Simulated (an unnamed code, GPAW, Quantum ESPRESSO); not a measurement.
# The valence band of CdS as photoemission sees it, part 2 of 8

Wanted: projected DOS of CdS, weighted into photoemission and X-ray emission spectra, at several levels of theory.

unnamed code, Quantum ESPRESSO 7.5 and GPAW 26.7.0; DFT, PBE, plane-wave PAW, default files, scalar-relativistic (the session's first sound run).

So far: The starting structure; Self-consistent run, DOS and bands.

The database entry behind the starting cell differs from later determinations by our own check (about 0.35 % long), so it need not match the best structure at ambient conditions.

## Step 2: Self-consistent run, DOS and bands (continued)

Valence density in the ac plane at fractional y = 0.333, with atoms of Cd and S within 0.2 Å of it. It is the smooth field of the valence electrons, not physical close to the nuclei.

Ten steps, logarithmic in the rise over the least value, from '0' (0 e/Å³) to '9' (24 e/Å³), each cell a mean:
```
11111123333321
10001123323321
10000123312332
00000123333321
00000012333321
00000011222210
00000001122110
00000011233210
00000013565420
00000125898631
00000136999741
11111135898731
11111124677521
11111112343211
01111000111100
00000000000000
00000000000000
00000000000000
00000000000000
00000000000000
00100001111100
11111111222211
```
Columns run along a (4.1 Å), rows up along c (6.7 Å). Atoms in or near the plane, at fractional coordinates: Cd at (0.67, 0.50), S at (0.67, 0.87).

The spectra weight each projected shell by its atomic cross section (Dirac–Hartree–Slater) and angular factor, for unpolarised light with the analyser at 90° from the beam. Broadening, on top of any smearing of the DOS itself: a Gaussian of 0.15 eV and a Lorentzian of 0.1 eV plus 0 times the binding energy (full widths), Fermi edge at 300 K. Curves are cut 10 eV under the photon energy, above any shell that the free atom's threshold puts out of reach, or at the lower edge of the window: 10.8 eV at 21.2 eV, 13.8 eV at 100 eV, 13.8 eV at 1253.6 eV, 13.8 eV at 1486.7 eV and 13.8 eV at 5414.7 eV. A star in tables and legends marks shells that hold the states left over by the projection (1.1 % of the filled ones), a stand-in for orbitals that the files don't project on. Dipole terms alone, which is rough above 3 keV; no background, satellites or final-state effects.

How the area divides among the shells (%):

| shell | 21.2 eV | 100 eV | 1253.6 eV | 1486.7 eV | 5414.7 eV |
| --- | --- | --- | --- | --- | --- |
| Cd 5s | 0.0 | 0.9 | 0.9 | 1.1 | 4.9 |
| Cd 4d | 52.8 | 50.7 | 87.7 | 87.4 | 75.3 |
| S 3s | 0.0 | 12.9 | 6.6 | 7.1 | 16.7 |
| S 3p | 46.9 | 35.6 | 4.7 | 4.4 | 2.8 |

At this level the gap is 1.20 eV on the path.

## Step 3: With spin–orbit coupling

This step: DFT, PBE, plane-wave PAW, default files, with spin-orbit coupling (unnamed code).

Spin–orbit coupling splits and shifts levels of heavy atoms, so the bands are solved again with spinors.

Input file input.yaml:

```yaml
crystal:
  lattice:
    - [4.15, 0.0, 0.0]
    - [-2.075, 3.5940054257, 0.0]
    - [0.0, 0.0, 6.737]
  atoms:
    - { symbol: Cd, position: [0.6666666667, 0.3333333333, 0.5] }
    - { symbol: Cd, position: [0.3333333333, 0.6666666667, 0.0] }
    - { symbol: S, position: [0.6666666667, 0.3333333333, 0.875] }
    - { symbol: S, position: [0.3333333333, 0.6666666667, 0.375] }
kpoints:
  mp_grid: { grid: [6, 6, 4] }
  band_path:
    path:
      - [[0.0, 0.0, 0.0], [0.5, 0.0, 0.0], [0.333333, 0.333333, 0.0], [0.0, 0.0, 0.0], [0.0, 0.0, 0.5], [0.5, 0.0, 0.5], [0.333333, 0.333333, 0.5], [0.0, 0.0, 0.5]]
      - [[0.5, 0.0, 0.5], [0.5, 0.0, 0.0]]
      - [[0.333333, 0.333333, 0.5], [0.333333, 0.333333, 0.0]]
    npoints: 10
scf:
  occupations: { method: fermi_dirac, width: 0.02 }
  n_extra_bands: 24
hamiltonian:
  xc: pbe
  pseudopotentials: { kind: paw_fr }
output:
  forces: true
  stress: true
  dos:
    projected: true
    de: 0.05
    e_range: [-28, 12]
    nscf_kmesh: { grid: [12, 12, 8] }
    method: { smearing: { sigma: 0.08, scheme: gaussian } }
  fatbands: true
magnetization:
  noncollinear: true
  spin_orbit: true
```

Started as:

```bash
dft run input.yaml --threads 4 --pin off --max-ram 12288MiB --backend cpu --events-out ev --progress --plain --runs-dir out
```

Numbers of over 12 decimals in the logs are rounded to 6 here.

What it wrote:

```text
[...]
non-collinear run that drives no moment, with spin-orbit: no starting moment large enough to seed its density (crystal.atoms[].spin), no starting occupations that ask for one, no magnetisation constraint and no magnetic field, so the semilocal B_xc is pinned to zero
Crystal: 4 atoms, lattice volume = 100.483 Å³
Basis set: ecut = 420 eV, 1973 PW (Γ), exchange–correlation on 60×60×96 points (8 copies of the dense FFT grid, shifted against one another)
Bands: 76, of which v1, the nominal top of the filled ones, is band 52 counted from 1 (51 counted from 0)
Symmetry: 12 space group operations + 12 with time reversal
[...]
k-points: 21 of 144 (time reversal used)
Projection manifold: j_resolved (fully-relativistic pseudo-atomic orbitals)
[...]
SCF iter   1: F=—  HF=-18321.191140 eV  |F-HF|=—  |Δ(HF+E_count)|=         —  Δρ=2.95e-2  dr2=7.52e-1  dr2_m=0.00e0 (ungated)  ethr=3.10e-3  |M|=0.00e0 ∫|m|=0.00e0 μB  |m|>n=0.0e0 m-floor=0.0e0 τ_xc=0.0e0  β_m=0.30  ⟨swp⟩=7.1  Hψ=7772  notcnv=0  defer=175
[...]
spin=Noncollinear: Resta preconditioning applied to the charge; magnetization (m_x, m_y, m_z) channels mix plain (no charge-response kernel on spin).
SCF iter   2: F=—  HF=-18321.067354 eV  |F-HF|=—  |Δ(HF+E_count)|=   1.24e-1  Δρ=1.90e-2  dr2=3.12e-1  dr2_m=0.00e0 (ungated)  ethr=1.45e-3  |M|=0.00e0 ∫|m|=0.00e0 μB  |m|>n=0.0e0 m-floor=0.0e0 τ_xc=0.0e0  β_m=0.54  ⟨swp⟩=1.1  Hψ=1852  notcnv=0  defer=302
[...]
SCF iter   8: F=-18321.024857 eV  HF=-18321.024857 eV  |F-HF|=9.34e-8  |Δ(HF+E_count)|=   3.67e-6  Δρ=4.40e-6  dr2=3.09e-8  dr2_m=0.00e0 (ungated)  ethr=1.92e-10  |M|=0.00e0 ∫|m|=0.00e0 μB  |m|>n=0.0e0 m-floor=0.0e0 τ_xc=0.0e0  ⟨swp⟩=12.0  Hψ=8545  notcnv=0
SCF 1 converged in 8 iterations: F = -18321.024857 eV  dr2 = 3.09e-8
[...]
NSCF: frozen V_eff on 93 k-points
[...]
SCF converged after 8 iterations
Magnetization: |M| = 0.0000 μB,  M = (+0.0000, +0.0000, +0.0000) μB
Absolute magnetization: 0.0000 μB (∫|m|)
  site 0: m = (+0.0000, +0.0000, +0.0000) μB, |m| = 0.0000 μB  (R = 1.04 Å)
  site 1: m = (+0.0000, +0.0000, +0.0000) μB, |m| = 0.0000 μB  (R = 1.04 Å)
  site 2: m = (+0.0000, +0.0000, +0.0000) μB, |m| = 0.0000 μB  (R = 1.04 Å)
  site 3: m = (+0.0000, +0.0000, +0.0000) μB, |m| = 0.0000 μB  (R = 1.04 Å)
Free energy (F): -18321.024857 eV
[...]
Internal energy: -18321.024857 eV  (E = F + TS)
E sigma→0 (E₀):  -18321.024857 eV
Fermi energy:    7.342601 eV
[...]
--- Forces (eV/Å), atoms counted from 1 ---
  atom   1  Cd     0.00000000    -0.00000000    -0.06683283
  atom   2  Cd     0.00000000     0.00000000    -0.06683283
  atom   3  S      0.00000000    -0.00000000     0.06680209
  atom   4  S      0.00000000     0.00000000     0.06680209
  max |Σ_I F_I| component: 6.15e-5 eV/Å
--- Stress (GPa, compression-positive) ---
        1.809350       0.000000      -0.000000
        0.000000       1.809350       0.000000
       -0.000000       0.000000       2.433204
  P = ⅓ Tr σ = 2.0173 GPa (20.173 kbar)
--- Band table (eV; the first three rows and the last of 21) ---
  k-point 0: bands = [... 48 lower, 6.7320, 6.7320, 6.7484, 6.7484, 7.9290, 7.9290, 9.5223, 9.5223, ... 20 higher]
  k-point 1: bands = [... 48 lower, 6.5996, 6.5996, 6.6325, 6.6325, 8.8123, 8.8123, 9.5945, 9.5945, ... 20 higher]
  k-point 2: bands = [... 48 lower, 6.3613, 6.3613, 6.3613, 6.3613, 9.5716, 9.5716, 9.5716, 9.5716, ... 20 higher]
  k-point 20: bands = [... 48 lower, 5.6244, 5.6244, 5.6349, 5.6349, 11.0956, 11.0956, 11.1409, 11.1409, ... 20 higher]
```

Elapsed: 51 s, on 4 threads of Intel Xeon Platinum 8488C (Sapphire Rapids), shared host; peak memory 1.2 GiB; 3.3 min of CPU time.

Numbers from this step:

| Item | Value |
| --- | --- |
| free energy | -18321.0249 eV |
| Fermi energy | 7.343 eV |
| pressure | 2.017 GPa |
| gap on the k-mesh | 1.181 eV |
| share of occupied states in no projected shell | 0.0107 of the occupied states in the window |
| gap on the path | 1.181 eV |
| least direct gap on the path | 1.181 eV |

The electronic bands at the labelled points (eV, zero at the valence-band maximum; v1 is the highest filled band, c1 the lowest empty one):

```csv
point,v4,v3,v2,v1,c1,c2,c3,c4
Γ,-0.02,-0.02,0.00,0.00,1.18,1.18,2.77,2.77
halfway,-0.53,-0.49,-0.39,-0.37,2.94,2.96,3.98,3.98
M,-1.29,-1.29,-0.74,-0.74,3.69,3.69,3.87,3.87
halfway,-1.44,-1.44,-1.19,-1.19,4.29,4.29,4.67,4.67
K,-1.84,-1.80,-1.60,-1.60,4.63,4.63,5.02,5.05
halfway,-0.68,-0.66,-0.65,-0.59,3.36,3.38,4.49,4.50
Γ,-0.02,-0.02,0.00,0.00,1.18,1.18,2.77,2.77
halfway,-0.15,-0.15,-0.12,-0.12,2.06,2.06,2.85,2.85
A,-0.39,-0.39,-0.39,-0.39,2.82,2.82,2.82,2.82
halfway,-0.90,-0.90,-0.89,-0.89,3.79,3.79,3.80,3.80
L,-1.31,-1.31,-1.31,-1.31,3.46,3.46,3.46,3.46
halfway,-1.18,-1.18,-1.16,-1.16,3.97,3.97,4.01,4.01
H,-1.12,-1.12,-1.11,-1.11,4.35,4.35,4.39,4.39
halfway,-1.21,-1.21,-1.16,-1.16,4.09,4.09,4.13,4.13
A,-0.39,-0.39,-0.39,-0.39,2.82,2.82,2.82,2.82
jump to L,-1.31,-1.31,-1.31,-1.31,3.46,3.46,3.46,3.46
halfway,-1.11,-1.11,-0.92,-0.92,3.31,3.31,3.89,3.89
M,-1.29,-1.29,-0.74,-0.74,3.69,3.69,3.87,3.87
jump to H,-1.12,-1.12,-1.11,-1.11,4.35,4.35,4.39,4.39
halfway,-1.51,-1.47,-1.47,-1.45,4.72,4.74,4.77,4.77
K,-1.84,-1.80,-1.60,-1.60,4.63,4.63,5.02,5.05
```

Of the projections kept (Cd s, Cd d, S s, S p, not projected), the largest for each band there; the rest of the weight can lie on other orbitals:

```
point        v4        v3        v2        v1                  c1                  c2                  c3                  c4
    Γ  S p 0.91  S p 0.91  S p 0.91  S p 0.91           Cd s 0.69           Cd s 0.69           Cd s 0.55           Cd s 0.55
    M  S p 0.88  S p 0.88  S p 0.91  S p 0.91           Cd s 0.55           Cd s 0.55  not projected 0.56  not projected 0.56
    K  S p 0.90  S p 0.89  S p 0.89  S p 0.89  not projected 0.97  not projected 0.97           Cd s 0.58           Cd s 0.58
    Γ  S p 0.91  S p 0.91  S p 0.91  S p 0.91           Cd s 0.69           Cd s 0.69           Cd s 0.55           Cd s 0.55
    A  S p 0.91  S p 0.91  S p 0.91  S p 0.91           Cd s 0.55           Cd s 0.55           Cd s 0.55           Cd s 0.55
    L  S p 0.91  S p 0.91  S p 0.91  S p 0.91  not projected 0.48  not projected 0.48  not projected 0.48  not projected 0.48
```

The DOS has structure finer than the step of the table below, so its rows give means over 1 eV, whole bins alone (the curve runs from -14.0 to 10.7 eV). Peaks (eV: height): total -11.9: 13.2, -7.9: 19.7, -7.1: 25.9, -1.2: 6.06; Cd 4d -7.9: 18.7, -7.1: 25.1; S 3p -7.9: 0.942, -7.2: 0.927, -3.9: 3.22, -1.2: 5.36; S 3s -11.9: 11.2; Cd 5s -11.9: 0.830, -3.9: 1.56, 3.5: 1.17, 4.1: 1.38.

* holds the states left over by the projection beside any projected weight of its own. DOS against E, zero at the valence-band maximum; means over each step; values in states/eV/cell:

| E (eV) | total | Cd 4d | S 3p | S 3s | Cd 5s | Cd 5p* |
| --- | --- | --- | --- | --- | --- | --- |
| -13 | 7.8e-5 | 0 | 0 | 5.5e-5 | 2.3e-5 | 0 |
| -12 | 4.00 | 0.311 | 0.00349 | 3.34 | 0.333 | 0.0141 |
| -11 | 4.3e-4 | 4.5e-5 | 0 | 3.7e-4 | 4.0e-6 | 0 |
| -10 | 0 | 0 | 0 | 0 | 0 | 0 |
| -9 | 0 | 0 | 0 | 0 | 0 | 0 |
| -8 | 7.14 | 6.80 | 0.273 | 0.0322 | 0.0241 | 0.00763 |
| -7 | 12.5 | 11.8 | 0.391 | 0.169 | 0.0749 | 0.0168 |
| -6 | 0.366 | 0.330 | 0.00369 | 0.0290 | 0.00275 | 0.00108 |
| -5 | 9.4e-5 | 0 | 7.0e-5 | 0 | 2.2e-5 | 0 |
| -4 | 2.36 | 0.0897 | 1.51 | 0.0489 | 0.685 | 0.0259 |
| -3 | 1.58 | 0.101 | 1.11 | 0.0793 | 0.254 | 0.0407 |
| -2 | 3.02 | 0.160 | 2.59 | 0.0410 | 0.101 | 0.126 |
| -1 | 4.42 | 0.274 | 3.94 | 0.0152 | 0.0334 | 0.161 |
| 0 | 0.615 | 0.0460 | 0.554 | 7.7e-4 | 0.00135 | 0.0129 |
| 1 | 0.00434 | 0 | 3.9e-4 | 0.00115 | 0.00276 | 2.5e-5 |
| 2 | 0.114 | 7.6e-4 | 0.0257 | 0.0217 | 0.0638 | 0.00233 |
| 3 | 0.889 | 0.00206 | 0.189 | 0.0856 | 0.446 | 0.166 |
| 4 | 2.39 | 0.00486 | 0.511 | 0.0942 | 1.04 | 0.747 |
| 5 | 1.99 | 0.00454 | 0.283 | 0.0125 | 0.406 | 1.29 |
| 6 | 2.57 | 0.00507 | 0.199 | 0.00747 | 0.227 | 2.13 |
| 7 | 3.54 | 0.00492 | 0.110 | 0.00378 | 0.0834 | 3.33 |
| 8 | 2.98 | 0.00382 | 0.0899 | 0.00279 | 0.0887 | 2.79 |
| 9 | 1.83 | 0.00181 | 0.0308 | 0.00102 | 0.0172 | 1.78 |
| 10 | 2.54 | 0.00213 | 0.0306 | 0.00131 | 0.0245 | 2.48 |

Maxima picked by a test of local sharpness, so broad peaks and shoulders can be missing; peaks within 0.45 eV of a curve's cut are left out. Valence peaks, by row:

```csv
photon energy (eV),binding energy (eV),height (% of the maximum within 13 eV),main shell,its share (%)
21.2,7.75,78.21,Cd 4d,95.68
21.2,7.1,100,Cd 4d,96.21
21.2,3.85,16.08,S 3p,92.39
21.2,1.15,32.83,S 3p,93.45
100,11.85,47.59,S 3s,91.46
100,7.75,78.31,Cd 4d,93.62
100,7.1,100,Cd 4d,94.26
100,3.85,22.29,S 3p,86.44
100,1.15,42.03,S 3p,94.68
1487,11.85,16.98,S 3s,76.65
1487,7.75,77.81,Cd 4d,99.32
1487,7.1,100,Cd 4d,99.36
1487,1.15,4.999,S 3p,56.22
2150,11.85,20.18,S 3s,79.47
2150,7.75,77.8,Cd 4d,99.29
2150,7.1,100,Cd 4d,99.31
2150,1.15,4.751,S 3p,52.78
5415,11.85,38.01,S 3s,85.57
5415,7.75,77.75,Cd 4d,98.85
5415,7.1,100,Cd 4d,98.81
5415,3.85,6.976,Cd 5s,61.27
5415,1.15,4.777,S 3p,46.06
```

Spectra as before, but with a recipe of its own (widths, and in some runs the light), which changes peak heights and what is resolved: Gaussian 0.3 eV, Lorentzian 0.2 eV plus 0 times the binding energy, unpolarised light, analyser at 54.7°, Fermi edge at 300 K; some photon energies differ too.

The two runs compared:

```csv
quantity,this run,base run,difference
gap on the path (eV),1.1806,1.1956,-0.0150
least direct gap on the path (eV),1.1806,1.1956,-0.0150
gap on the k-mesh (eV),1.1806,1.1956,-0.0150
```

(Part 2 of 8 ends here.)

[Logs are printed without paths, hosts, clocks, repeated set-up lines and the standing remarks that a program may print on its own settings, such as how far it seeks lower states.]

[Hosts, paths, dates, database ids (printed as entryN), source tags and the programs' standing remarks are cut or masked in the printed files.]

[Maps of the electrostatic potential energy from the unnamed code leave out the sawtooth potential of an applied field or a dipole correction, so their vacuum need not be flat; work functions include it.]

[Peak lists hold at most the 14 tallest peaks of each spectrum; further lines can be left out.]
